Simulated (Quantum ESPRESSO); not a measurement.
Computed results, one entry a study.

```
AlGaAs2 (P-4m2): zone-centre phonons
1.0
     3.98156    0.00000    0.00000
     0.00000    3.98156    0.00000
     0.00000    0.00000    5.60840
Ga Al As
1 1 2
Direct
  0.00000 0.00000 0.00000
  0.50000 0.50000 0.50000
  0.00000 0.50000 0.75001
  0.50000 0.00000 0.24999
# method: DFT LDA, scalar-relativistic, plane waves, GBRV ultrasoft pseudopotentials
# program: Quantum ESPRESSO 7.5
# settings of one run: cutoff 50 Ry, 8×8×4 k-mesh, fixed occupations, response threshold 1.00e-18, field response on, q point (0, 0, 0)
# notes: The structure was built from a prototype and need not be the compound’s stable phase. The field response is not converged in its k mesh. ε∞, the Born charges and what follows from them are probably not converged in the k mesh. These are harmonic frequencies at zero temperature: anharmonic shifts and linewidths and thermal expansion are left out.
# space group after relaxation: P-4m2
# volume per atom: 22.2 Å³
# gap on the k-mesh: 1.01 eV
# highest optical zone-centre mode (no LO-TO term): 374.6 cm⁻¹
# lowest optical zone-centre mode: 83.2 cm⁻¹
# highest mode moved by the LO-TO term (probably not converged in the k mesh): 389.4 cm⁻¹
# mean high-frequency dielectric constant (probably not converged in the k mesh): 12.7
# largest Born charge in size (third of the trace) (probably not converged in the k mesh): 2.18 e
# mean static dielectric constant (probably not converged in the k mesh): 14.6
# imaginary optical modes at the zone centre (no q mesh in this session): none
```

```
ScAlN2 (P4/mmm): zone-centre phonons
1.0
     3.01056    0.00000    0.00000
     0.00000    3.01056    0.00000
     0.00000    0.00000    4.27657
Al Sc N
1 1 2
Direct
  0.00000 0.00000 0.00000
  0.50000 0.50000 0.50000
  0.00000 0.00000 0.50000
  0.50000 0.50000 0.00000
# method: DFT LDA, scalar-relativistic, plane waves, GBRV ultrasoft pseudopotentials
# program: Quantum ESPRESSO 7.5
# settings of one run: cutoff 50 Ry, 12×12×8 k-mesh, fixed occupations, response threshold 1.00e-18, field response on, q point (0, 0, 0)
# notes: The structure was built from a prototype and need not be the compound’s stable phase. The field response is not converged in its k mesh. ε∞, the Born charges and what follows from them are probably not converged in the k mesh. These are harmonic frequencies at zero temperature: anharmonic shifts and linewidths and thermal expansion are left out.
# space group after relaxation: P4/mmm
# volume per atom: 9.69 Å³
# gap on the k-mesh: 0.517 eV
# highest optical zone-centre mode (no LO-TO term): 647.3 cm⁻¹
# lowest optical zone-centre mode: 200.1 cm⁻¹
# highest mode moved by the LO-TO term (probably not converged in the k mesh): 807.1 cm⁻¹
# mean high-frequency dielectric constant (probably not converged in the k mesh): 10.9
# largest Born charge in size (third of the trace) (probably not converged in the k mesh): 4.74 e
# mean static dielectric constant (probably not converged in the k mesh): 63.5
# imaginary optical modes at the zone centre (no q mesh in this session): none
```

Wall times in the study that this comes from, which may hold more runs than are used here (LDA, 4 atoms), on shared hosts:

| program | run | formula | k-mesh | cutoff | hardware | runs | wall time |
| --- | --- | --- | --- | --- | --- | --- | --- |
| Quantum ESPRESSO's pw.x | SCF | ScAlN2 | 6×6×4 | 50 Ry | 4 MPI ranks of Intel Xeon at 2.70GHz | 1 | 5.4 s |
| Quantum ESPRESSO's pw.x | cell relaxation | ScAlN2 | 10×10×8 | 60 Ry | 4 MPI ranks of Intel Xeon at 2.70GHz | 1 | 93 s |
| Quantum ESPRESSO's pw.x | SCF | ScAlN2 | 12×12×8 | 50 Ry | 4 MPI ranks of Intel Xeon at 2.70GHz | 1 | 22 s |
| Quantum ESPRESSO's ph.x | phonons by linear response | ScAlN2 | 12×12×8 | 50 Ry | 4 MPI ranks of Intel Xeon at 2.70GHz | 1 | 8.1 min |
| Quantum ESPRESSO's dynmat.x | zone-centre modes, IR and Raman | ScAlN2 | 12×12×8 | 50 Ry | 1 thread of Intel Xeon at 2.70GHz | 6 | 0.73 to 0.8 s each |
| Quantum ESPRESSO's pw.x | SCF | AlGaAs2 | 4×4×4 | 50 Ry | 4 MPI ranks of Intel Xeon at 2.70GHz | 1 | 11 s |
| Quantum ESPRESSO's pw.x | cell relaxation | AlGaAs2 | 6×6×4 | 60 Ry | 4 MPI ranks of Intel Xeon at 2.70GHz | 1 | 3 min |
| Quantum ESPRESSO's pw.x | SCF | AlGaAs2 | 8×8×4 | 50 Ry | 4 MPI ranks of Intel Xeon at 2.70GHz | 1 | 27 s |
| Quantum ESPRESSO's ph.x | phonons by linear response | AlGaAs2 | 8×8×4 | 50 Ry | 4 MPI ranks of Intel Xeon at 2.70GHz | 1 | 17 min |
| Quantum ESPRESSO's dynmat.x | zone-centre modes, IR and Raman | AlGaAs2 | 8×8×4 | 50 Ry | 1 thread of Intel Xeon at 2.70GHz | 6 | 0.71 to 0.75 s each |

Each time is that of one step. Some steps read the files of earlier runs, which need not all be listed here.

[Host names and launcher messages were left out of these logs when they were recorded.]

[Logs are printed without paths, hosts, clocks, repeated set-up lines and the standing remarks that a program may print on its own settings, such as how far it seeks lower states.]

[Hosts, paths, dates, database ids (printed as entryN), source tags and the programs' standing remarks are cut or masked in the printed files.]
